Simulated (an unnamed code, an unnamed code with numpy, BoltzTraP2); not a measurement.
# LuGaN2 (invented, CuAu-ordered zincblende type): band edges, effective masses and transport, part 3 of 3

Aim: where do the bands of LuGaN2 (invented, CuAu-ordered zincblende type) have their extrema, how heavy are electrons and holes, and what Seebeck coefficient follows?

unnamed code; DFT PBEsol, scalar-relativistic, plane waves, PAW.

So far, gap on the ground-state mesh (eV): step 2 (a first look on a coarse mesh) 0.346; step 3 (relaxing cell and atoms) 1.02; step 4 (relaxing cell and atoms, k-mesh 8×8×6, smearing width 0.02 eV) 1.01. The relaxed cell has a = 3.402, c = 4.769 Å (conventional setting).

## Step 7: Effective masses

Central differences along 13 directions give the curvature at each extremum. Two step lengths are used, which the caption names.

Input file input.yaml:

```yaml
crystal:
  lattice:
    - [3.401514596, 0.0, 0.0]
    - [0.0, 3.401514596, 0.0]
    - [0.0, 0.0, 4.7691485068]
  atoms:
    - { symbol: Ga, position: [0.0, 0.0, 0.0] }
    - { symbol: Lu, position: [0.5, 0.5, 0.5] }
    - { symbol: "N", position: [0.0, 0.5, 0.2220842965] }
    - { symbol: "N", position: [0.5, 0.0, 0.7779157035] }
kpoints:
  mp_grid: { grid: [8, 8, 6] }
hamiltonian:
  xc: pbesol
scf:
  occupations: { method: gaussian, width: 0.01 }
  n_extra_bands: 10
output:
  eigenvalues: true
  eigenstates:
    kpoints:
      - [0.0, 0.0, 0.0]
      - [0.004330943, 0.0, 0.0]
      - [0.0, 0.004330943, 0.0]
      - [0.0, 0.0, 0.006072268]
      - [0.003062439, 0.003062439, 0.0]
      - [0.003062439, -0.003062439, 0.0]
      - [0.003062439, 0.0, 0.004293742]
      - [0.003062439, 0.0, -0.004293742]
      [... 151 more points cut here ...]
checkpoint:
  read: start.run
  write: ck
  compress: false
  write_wavefunctions: false
  write_every: 100000
```

The run is started by

```
$ dft run input.yaml --threads 2 --pin off --max-ram 5120MiB --backend cpu --events-out ev --progress --plain --runs-dir out
```

Numbers of over 12 decimals in the logs are rounded to 6 here.

The program printed:

```text
[...]
Crystal: 4 atoms, lattice volume = 55.180 Å³
Basis set: ecut = 420 eV, 1059 PW (Γ)
Bands: 34, of which v1, the nominal top of the filled ones, is band 24 counted from 1 (23 counted from 0)
Symmetry: 8 space group operations
[...]
k-points: 60 of 384 (time reversal used)
[...]
SCF iter   7: F=-19115.428956 eV  HF=-19115.428956 eV  |F-HF|=1.46e-11  |Δ(HF+E_count)|=  1.09e-11  Δρ=2.86e-7  dr2=2.25e-11  ethr=1.00e-12  ⟨swp⟩=1.9  Hψ=4798  notcnv=0
SCF 1 converged in 7 iterations: F = -19115.428956 eV  dr2 = 2.25e-11
[...]
SCF converged after 7 iterations
Free energy (F): -19115.428956 eV
[...]
Internal energy: -19115.428956 eV  (E = F + TS)
E sigma→0 (E₀):  -19115.428956 eV
Fermi energy:    11.902871 eV
[...]
--- Band table (eV; the first three rows and the last of 60) ---
  k-point 0: bands = [... 20 lower, 9.7494, 10.0757, 10.3639, 10.3639, 12.4089, 13.5500, 16.7941, 18.6655, ... 6 higher]
  k-point 1: bands = [... 20 lower, 9.4933, 9.7580, 10.6884, 10.6884, 12.9473, 13.8956, 16.9158, 18.6733, ... 6 higher]
  k-point 2: bands = [... 20 lower, 9.2265, 9.2532, 11.1021, 11.1021, 14.1275, 14.7197, 16.8246, 18.2802, ... 6 higher]
  k-point 59: bands = [... 20 lower, 9.7855, 9.7855, 10.0049, 10.0388, 14.7929, 14.7929, 16.4595, 19.0002, ... 6 higher]
```

Elapsed: 22 s, on 2 threads of AMD EPYC 7R43, shared host; peak memory 0.44 GiB; 42 s of CPU time.

This step gave:

```
gap                             : 1.012 eV
least direct gap at the extrema : 2.045 eV
```

Principal masses from central differences at 0.008 and 0.03 1/Å; none where several bands meet, where no mass tensor could be fitted or where the gap at the point is too small for a parabola. Band extrema:

```tsv
band	point	k1	k2	k3	valleys in the zone	degeneracy	E - E_VBM (eV)	direct gap there (eV)	m1 (m_e)	m2 (m_e)	m3 (m_e)	DOS mass of one valley (m_e)	conductivity mass (m_e)	non-parabolicity (1/eV)
conduction	Γ	0	0	0	1	1	1.012	2.045	0.206	0.206	0.301	0.233	0.23	-
valence	M	-0.5	-0.5	0	1	1	0	2.672	0.953	2.54	2.54	1.83	1.63	-
valence	Z	0	0	-0.5	1	2	-0.1257	3.727	-	-	-	-	-	-
```

Cartesian directions of the cell. Directional masses, by row:

```tsv
band	point	branch from the edge	offset from the edge (eV)	m along 100 (m_e)	m along 010 (m_e)	m along 001 (m_e)	m along 110 (m_e)	m along 101 (m_e)	m along 011 (m_e)	m along 111 (m_e)
conduction	Γ	1	0	0.206	0.206	0.301	0.205	0.244	0.244	0.23
valence	M	1	0	2.54	2.54	0.953	2.54	1.39	1.39	1.63
valence	Z	1	0	2.44	2.44	0.947	1.84	1.37	1.37	1.4
valence	Z	2	0	0.77	0.77	0.947	0.879	0.881	0.881	0.906
```

Band alignment, in eV, zero at the valence-band maximum:

```tsv
	energy (eV)
conduction Γ	1.01
valence M	0.00
valence Z	-0.13
valence Z	-0.13
```

The refined gap is 1.012 eV, within a few meV of the value on the ground-state mesh. Spin–orbit coupling is left out, and with these heavy atoms it can move the edges and change the masses.

## Step 8: Boltzmann transport at constant relaxation time

The bands are interpolated by star functions and summed on a fine mesh. With rigid bands and one relaxation time τ, the Seebeck coefficient is free of τ and the conductivities scale with it.

This step: DFT PBEsol, scalar-relativistic, plane waves, PAW (unnamed code with numpy post-processing).

This step gave:

```
hole density-of-states mass at 300 K     : 1.91 m_e, all valleys
electron density-of-states mass at 300 K : 0.236 m_e, all valleys; rough where light
gap used                                 : 1.012 eV
```

Rigid bands, constant relaxation time; rows that the mesh does not resolve are left out; y agrees with x. Transport, by row, the first 40 of 46 rows:

```tsv
T (K)	doping (cm^-3, + holes)	mu - E_VBM (eV)	S x (uV/K)	S z (uV/K)	sigma/tau x (1/(Ω m s))	sigma/tau z (1/(Ω m s))	kappa_e/tau x (W/(m K s))	kappa_e/tau z (W/(m K s))	S² sigma/tau x (W/(m K² s))	S² sigma/tau z (W/(m K² s))	R_H, B along z (cm³/C)	Lorenz number (1e-8 V²/K²)	conductivity mass (m_e)	minority/majority carriers	mean S with tau ~ 1/DOS (uV/K)
300	-1.00e21	2.011	-11.3	-12.9	5.77e19	6.29e19	4.23e14	4.64e14	7.36e9	1.05e10	-0.00354	2.45	0.474	1.10e-35	-1.8
300	-3.00e20	1.56	-18.3	-22.4	2.43e19	2.20e19	1.77e14	1.61e14	8.14e9	1.10e10	-0.0179	2.43	0.36	1.40e-27	-6.9
300	-1.00e20	1.305	-35.1	-38.4	1.01e19	8.10e18	7.19e13	5.78e13	1.24e10	1.19e10	-0.0601	2.37	0.298	7.90e-23	-17.1
300	-3.00e19	1.149	-72.8	-76.1	3.48e18	2.58e18	2.33e13	1.76e13	1.84e10	1.50e10	-0.207	2.24	0.266	1.10e-19	-45.6
300	-3.00e18	1.022	-218.3	-221.7	3.82e17	2.72e17	2.19e12	1.59e12	1.82e10	1.33e10	-2.08	1.92	0.245	1.50e-16	-174.7
300	-1.00e18	0.9877	-307.4	-310.7	1.29e17	9.09e16	7.17e11	5.20e11	1.22e10	8.78e9	-6.25	1.87	0.243	1.70e-15	-261.7
300	-1.00e17	0.9254	-503.2	-506.5	1.29e16	9.11e15	7.11e10	5.15e10	3.27e9	2.34e9	-62.5	1.85	0.242	1.90e-13	-456.3
300	1.00e17	0.1679	776.7	782.6	9.94e14	2.89e15	6.19e9	1.78e10	6.00e8	1.77e9	63.7	2.06	1.73	1.90e-13	719.4
300	1.00e18	0.1083	578.5	584.4	9.94e15	2.89e16	6.19e10	1.78e11	3.32e9	9.86e9	6.37	2.06	1.73	1.90e-15	521.2
300	3.00e18	0.0796	484.1	490	2.98e16	8.66e16	1.86e11	5.34e11	6.98e9	2.08e10	2.13	2.07	1.73	2.10e-16	426.9
300	1.00e19	0.0476	381.5	387.3	9.90e16	2.89e17	6.23e11	1.79e12	1.44e10	4.33e10	0.638	2.08	1.74	1.80e-17	324.5
300	3.00e19	0.0166	290.1	295.5	2.95e17	8.65e17	1.89e12	5.43e12	2.48e10	7.55e10	0.213	2.11	1.74	1.80e-18	233.5
300	1.00e20	-0.0232	197.5	201.5	9.63e17	2.87e18	6.54e12	1.87e13	3.76e10	1.16e11	0.0643	2.21	1.76	1.20e-19	141
300	3.00e20	-0.0732	132.3	131.6	2.77e18	8.45e18	2.09e13	5.91e13	4.84e10	1.46e11	0.0221	2.41	1.81	5.60e-21	70.5
300	1.00e21	-0.1547	94.4	84.6	9.10e18	2.66e19	6.72e13	1.90e14	8.11e10	1.90e11	0.00771	2.41	1.89	7.30e-23	31.8
600	-1.00e21	2.006	-23.2	-27.4	5.76e19	6.29e19	8.49e14	9.23e14	3.09e10	4.72e10	-0.00358	2.45	0.475	3.20e-18	-1.4
600	-3.00e20	1.554	-37.5	-44.4	2.40e19	2.19e19	3.42e14	3.16e14	3.37e10	4.31e10	-0.0179	2.38	0.362	6.70e-14	-12.6
600	-1.00e20	1.296	-69.4	-76.1	9.89e18	8.00e18	1.32e14	1.10e14	4.76e10	4.64e10	-0.06	2.25	0.304	2.90e-11	-36.7
600	-3.00e19	1.132	-131.7	-138	3.34e18	2.54e18	4.07e13	3.21e13	5.80e10	4.84e10	-0.206	2.05	0.275	2.30e-9	-89.7
600	-1.00e19	1.039	-209.3	-215.3	1.17e18	8.66e17	1.33e13	1.03e13	5.12e10	4.01e10	-0.623	1.93	0.264	4.20e-8	-162.2
600	-3.00e18	0.9636	-306.1	-312	3.57e17	2.62e17	3.95e12	3.05e12	3.35e10	2.55e10	-2.08	1.87	0.26	6.00e-7	-256.5
600	-1.00e18	0.9028	-398.6	-404.6	1.20e17	8.77e16	1.31e12	1.01e12	1.90e10	1.44e10	-6.25	1.85	0.258	5.80e-6	-348.3
600	-1.00e17	0.782	-595.9	-601.6	1.20e16	8.79e15	1.32e11	1.05e11	4.27e9	3.18e9	-62.5	1.88	0.258	6.00e-4	-545.3
600	1.00e17	0.3986	892.4	897.3	9.44e14	2.73e15	3.37e10	5.05e10	7.51e8	2.20e9	63.8	4.26	1.83	6.00e-4	602
600	1.00e18	0.2796	710.4	703.1	9.36e15	2.72e16	1.40e11	3.60e11	4.72e9	1.35e10	7.1	2.32	1.84	6.00e-6	614.9
600	3.00e18	0.2226	616.1	608.6	2.81e16	8.16e16	4.13e11	1.07e12	1.07e10	3.02e10	2.37	2.3	1.84	6.70e-7	522.5
600	1.00e19	0.1599	512.9	505.3	9.35e16	2.72e17	1.38e12	3.58e12	2.46e10	6.94e10	0.712	2.3	1.84	6.00e-8	419.5
600	3.00e19	0.1017	419.7	411.9	2.80e17	8.15e17	4.12e12	1.07e13	4.93e10	1.38e11	0.238	2.3	1.84	6.50e-9	326.2
600	1.00e20	0.0349	321.1	312.3	9.29e17	2.70e18	1.37e13	3.57e13	9.58e10	2.63e11	0.0721	2.31	1.85	5.30e-10	227
600	3.00e20	-0.0339	239.2	228.4	2.76e18	7.98e18	4.04e13	1.06e14	1.58e11	4.16e11	0.0247	2.3	1.88	4.70e-11	144.8
600	1.00e21	-0.1292	164.5	151.4	9.15e18	2.54e19	1.27e14	3.32e14	2.48e11	5.82e11	0.00797	2.23	1.93	2.20e-12	78.6
900	-3.00e20	1.542	-56.5	-66.4	2.36e19	2.17e19	4.91e14	4.62e14	7.56e10	9.57e10	-0.0178	2.32	0.367	3.80e-9	-20.3
900	-1.00e20	1.279	-100.8	-110.4	9.58e18	7.88e18	1.82e14	1.57e14	9.73e10	9.61e10	-0.0597	2.14	0.313	3.40e-7	-57.8
900	-3.00e19	1.101	-176.2	-185.3	3.18e18	2.48e18	5.53e13	4.60e13	9.89e10	8.51e10	-0.205	1.96	0.287	1.10e-5	-126.9
900	-1.00e19	0.9878	-260.6	-269.3	1.10e18	8.41e17	1.83e13	1.51e13	7.48e10	6.10e10	-0.62	1.89	0.278	1.50e-4	-208.5
900	-3.00e18	0.8841	-360	-368	3.36e17	2.55e17	5.60e12	4.80e12	4.35e10	3.45e10	-2.07	1.92	0.274	0.0019	-306.9
900	-1.00e18	0.7971	-450.3	-453.2	1.14e17	8.68e16	2.21e12	2.49e12	2.32e10	1.78e10	-6.1	2.43	0.273	0.017	-398.6
900	-1.00e17	0.6665	-536.2	-407.7	2.24e16	1.86e16	2.20e12	4.89e12	6.45e9	3.10e9	-29.9	16.3	-	0.48	-538.8
900	1.00e17	0.6094	-429.2	-63.8	1.21e16	1.26e16	3.60e12	6.96e12	2.23e9	51400000	-48.6	42.7	-	0.48	-592.5
900	1.00e18	0.4801	509.6	685.9	1.12e16	2.70e16	3.89e12	3.64e12	2.91e9	1.27e10	-5.73	25.7	1.74	0.017	-467.3
```

Mean of the diagonal. Table of Seebeck coefficient by p-type doping:

```tsv
p-type doping (cm^-3)	300 K (μV/K)	600 K (μV/K)	900 K (μV/K)
1.0e17	779	894	-307
1.0e18	580	708	568
3.0e18	486	614	660
1.0e19	383	510	583
3.0e19	292	417	491
1.0e20	199	318	390
3.0e20	132	236	300
1.0e21	91.1	160	210
```

The density of states has structure finer than the step of the table below, so its rows give means over 0.1 eV, whole bins alone (the curve runs from -1.5 to 2.5 eV). Peaks (eV: height): -1.40: 6.80, -1.14: 7.08, -0.96: 7.64, -0.78: 4.97.

Table of density of states by energy, zero at the valence-band maximum; means over each step:

```tsv
energy (eV)	density of states (states/eV/cell)
-1.4	5.89
-1.3	4.32
-1.2	4.73
-1.1	6.07
-1.0	6.63
-0.9	4.02
-0.8	4.16
-0.7	4.86
-0.6	4.14
-0.5	2.79
-0.4	2.06
-0.3	1.49
-0.2	0.950
-0.1	0.385
0.0	0.0740
0.1	0
0.2	0
0.3	0
0.4	0
0.5	0
0.6	0
0.7	0
0.8	0
0.9	0
1.0	0.00240
1.1	0.0130
1.2	0.0229
1.3	0.0303
1.4	0.0399
1.5	0.0511
1.6	0.0601
1.7	0.0727
1.8	0.0859
1.9	0.102
2.0	0.118
2.1	0.132
2.2	0.175
2.3	0.211
2.4	0.246
```

The hot, lightly doped rows show conduction by both carriers. Its onset is set by the gap, which a semilocal level does not get right.

Settings: bands on 18×18×12 points, 2390 star functions (5 a point), sums on 99×99×70; no shift of the gap.

The thermal density-of-states mass of electrons, 0.24 mₑ, agrees with 0.23 mₑ from the curvature and the valley count.

## Step 9: BoltzTraP2

A public code on the same bands checks the own sums.

This step: DFT PBEsol, scalar-relativistic, plane waves, PAW; rigid bands, constant relaxation time (BoltzTraP2 26.3.1).

The run is started by

```
$ btp2 -vv -n 2 interpolate -m 5 -e -0.1 -E 0.1 boltztrap.boltztrap
$ btp2 -vv -n 2 integrate interpolation.bt2 250:800:250
```

The program printed:

```text
[... loader messages cut ...]
INFO    │ successfully loaded a VASP calculation
INFO    │ Fermi energy: 0.437422
INFO    │ Number of independent second-order linear response tensors: 2
INFO    │ Nvalence (before BANDANA) = 48.0
INFO    │ BANDANA output
INFO    │ 19 0.327831 0.358283 True
INFO    │ 20 0.332194 0.364577 True
INFO    │ 21 0.335703 0.383663 True
INFO    │ 22 0.349330 0.414209 True
INFO    │ 23 0.368919 0.418828 True
INFO    │ 24 0.456017 0.583808 True
INFO    │ 25 0.497954 0.615068 True
INFO    │ Nvalence (after BANDANA chops off low and high lying bands) = 10.0
INFO    │ there are 385 irreducible k points in the input
INFO    │ 1925 irreducible k points have been requested
INFO    │ 16 unique rotations
INFO    │ 30800 total k points in the sphere
INFO    │ 2261 irreducible k points have been generated
INFO    │ the interpolation took 0.927 s
INFO    │ about to save the results to <dir>
INFO    │ saving the results took 0.186 s
INFO    │ successfully loaded a BT2 calculation
INFO    │ Fermi energy: 0.437422
INFO    │ sucessfully loaded interpolation.bt2
INFO    │ rebuilding the bands took 1.03 s
INFO    │ computing the DOS took 0.289 s
INFO    │ smoothing the DOS took 0.00112 s
INFO    │ Temperatures: [250. 500. 750.]
INFO    │ Fermi level from DFT: 0.437422
INFO    │ Refined Fermi level: 0.437382
INFO    │ Intrinsic chemical potential for each T: [0.43738211 0.43738211 0.43738211]
INFO    │ Chemical potentials: [0.3497746  0.35017012 0.35056564 0.35096116 0.35135668 0.3517522
INFO    │  ...
INFO    │ computing the FD moments took 0.343 s
INFO    │ trace output file: interpolation.trace
INFO    │ conductivity/seebeck output file: interpolation.condtens
INFO    │ Hall coefficient output file: interpolation.halltens
INFO    │ JSON output file: interpolation.btj
```

The job ended after 9.5 s (2 threads; peak memory 0.59 GiB).

Resolved: 1.6 or more steps of the interpolation mesh to the thermal or Fermi wavevector, and some 400 points in the thermal shell; interpolated between the rows of .condtens and .halltens to the stated doping; y agrees with x. Transport, by row:

```tsv
T (K)	doping (cm^-3, + holes)	mu - E_VBM (eV)	S x (uV/K)	S z (uV/K)	sigma/tau x (1/(Ω m s))	sigma/tau z (1/(Ω m s))	kappa_e/tau x (W/(m K s))	kappa_e/tau z (W/(m K s))	R_H xyz, B along z (cm³/C)	resolved by the mesh
250	-1.00e21	2.01	8.2	1.6	5.63e19	6.32e19	3.67e14	3.98e14	-0.00336	no
250	-3.00e20	1.562	-16	-30.8	2.69e19	2.48e19	1.30e14	1.19e14	-0.0159	no
250	-1.00e20	1.306	-20	-47.1	1.08e19	7.43e18	5.71e13	5.36e13	-0.0577	no
250	-3.00e19	1.15	-63.8	-52.5	3.91e18	2.52e18	1.63e13	1.50e13	-0.186	no
250	-1.00e19	1.077	-106	-121.4	1.27e18	8.93e17	7.19e12	4.59e12	-0.61	no
250	-1.00e18	1.001	-298.7	-285.6	1.36e17	9.55e16	4.98e11	4.60e11	-6.01	no
250	1.00e18	0.0833	550	554.8	1.02e16	2.95e16	4.91e10	1.47e11	6.25	yes
250	1.00e19	0.0324	353.3	358.6	1.02e17	2.94e17	4.96e11	1.48e12	0.625	yes
250	3.00e19	0.0058	262.2	268.1	3.03e17	8.77e17	1.51e12	4.49e12	0.209	yes
250	1.00e20	-0.0298	170.7	177.2	9.82e17	2.89e18	5.29e12	1.55e13	0.0631	no
250	3.00e20	-0.0775	109.2	110.3	2.76e18	8.51e18	1.72e13	4.98e13	0.0217	yes
250	1.00e21	-0.1578	80.7	73	9.10e18	2.66e19	5.61e13	1.62e14	0.00764	yes
500	-1.00e21	2.008	-17.7	-19.6	5.78e19	6.37e19	7.05e14	7.65e14	-0.0035	yes
500	-3.00e20	1.557	-31.1	-38.6	2.44e19	2.24e19	2.85e14	2.56e14	-0.0177	no
500	-1.00e20	1.3	-56.9	-64.7	1.00e19	8.06e18	1.11e14	9.31e13	-0.0602	no
500	-3.00e19	1.139	-110.4	-120.1	3.43e18	2.51e18	3.50e13	2.76e13	-0.205	no
500	-1.00e19	1.053	-186.4	-192.7	1.22e18	8.72e17	1.15e13	8.68e12	-0.611	no
500	-1.00e18	0.9353	-375.2	-379.6	1.26e17	8.93e16	1.09e12	8.43e11	-6.07	no
500	1.00e18	0.2179	673.2	670.1	9.50e15	2.79e16	1.15e11	3.08e11	6.82	yes
500	1.00e19	0.118	475.8	472.5	9.49e16	2.79e17	1.16e12	3.09e12	0.683	yes
500	3.00e19	0.069	383.2	379.5	2.84e17	8.35e17	3.48e12	9.28e12	0.228	yes
500	1.00e20	0.0115	286.4	281.5	9.38e17	2.76e18	1.16e13	3.10e13	0.0694	yes
500	3.00e20	-0.0501	209.3	201.1	2.77e18	8.15e18	3.47e13	9.28e13	0.024	yes
500	1.00e21	-0.1396	143.7	131.9	9.17e18	2.59e19	1.09e14	2.91e14	0.00788	yes
750	-1.00e21	2.002	-29.3	-33.9	5.76e19	6.31e19	1.06e15	1.15e15	-0.00359	yes
750	-3.00e20	1.549	-47.3	-55.9	2.39e19	2.19e19	4.19e14	3.87e14	-0.0178	yes
750	-1.00e20	1.289	-85.6	-93.5	9.71e18	7.96e18	1.58e14	1.33e14	-0.0603	no
750	-3.00e19	1.118	-153.7	-164.1	3.27e18	2.49e18	4.86e13	3.88e13	-0.206	no
750	-1.00e19	1.016	-235.5	-245.1	1.15e18	8.49e17	1.59e13	1.27e13	-0.616	no
750	-1.00e18	0.8522	-427.7	-436.3	1.18e17	8.62e16	1.58e12	1.28e12	-6.14	no
750	1.00e18	0.3771	739.7	739.2	9.33e15	2.63e16	3.54e11	5.53e11	6.66	yes
750	1.00e19	0.2279	556.9	545.2	9.25e16	2.62e17	1.65e12	4.15e12	0.744	yes
750	3.00e19	0.1558	463.4	451.4	2.77e17	7.85e17	4.89e12	1.24e13	0.249	yes
750	1.00e20	0.0745	362.9	350.5	9.21e17	2.60e18	1.62e13	4.10e13	0.0752	yes
750	3.00e20	-0.0059	276.4	263	2.75e18	7.70e18	4.75e13	1.21e14	0.0256	yes
750	1.00e21	-0.1111	192.3	178.1	9.10e18	2.46e19	1.49e14	3.78e14	0.00805	yes
```

## Step 10: Results

```
gap                                                      : 1.012 eV, indirect
valence-band maximum                                     : M
conduction-band minimum                                  : Γ
electron masses (mₑ)                                     : 0.206, 0.206, 0.301
hole masses (mₑ)                                         : 0.953, 2.54, 2.54
Seebeck coefficient at 300 K, p-type 1e19 cm⁻³ (x, y, z) : 382, 382, 387 µV/K
```

**Reading.** LuGaN2 (invented, CuAu-ordered zincblende type) has an indirect gap of 1.01 eV at this level, from M to Γ, with conductivity masses of 0.23 mₑ (from the curvature) for electrons and 1.6 mₑ for holes. At 1e20 cm⁻³ and 300 K the power factor over τ is larger for holes, by a factor of 5.2; equal relaxation times are assumed, which favours heavy bands. At low doping and high temperature, carriers excited across this gap cut the Seebeck coefficient and raise the Lorenz number. Between 1e17 and 1e18 cm⁻³ the Seebeck coefficient of holes falls by 198 µV/K, the (k/e) ln 10 = 198 µV/K a decade of a non-degenerate gas. Semilocal functionals usually give gaps that are too small, and light masses that are too light along with them. Spin–orbit coupling is left out, which can shift and split bands of the heavier elements. The structure was built on a prototype and is not known to exist; its stability against other structures was not tested. Heavy hole masses rest on level differences of a few meV, which the changing plane-wave count disturbs at this cutoff; they can be off by a quarter.

[Launcher and loader lines and one remark on files are left out of these logs.]

[Logs are printed without paths, hosts, clocks, repeated set-up lines and the standing remarks that a program may print on its own settings, such as how far it seeks lower states.]

[Hosts, paths, dates, database ids (printed as entryN), source tags and the programs' standing remarks are cut or masked in the printed files.]
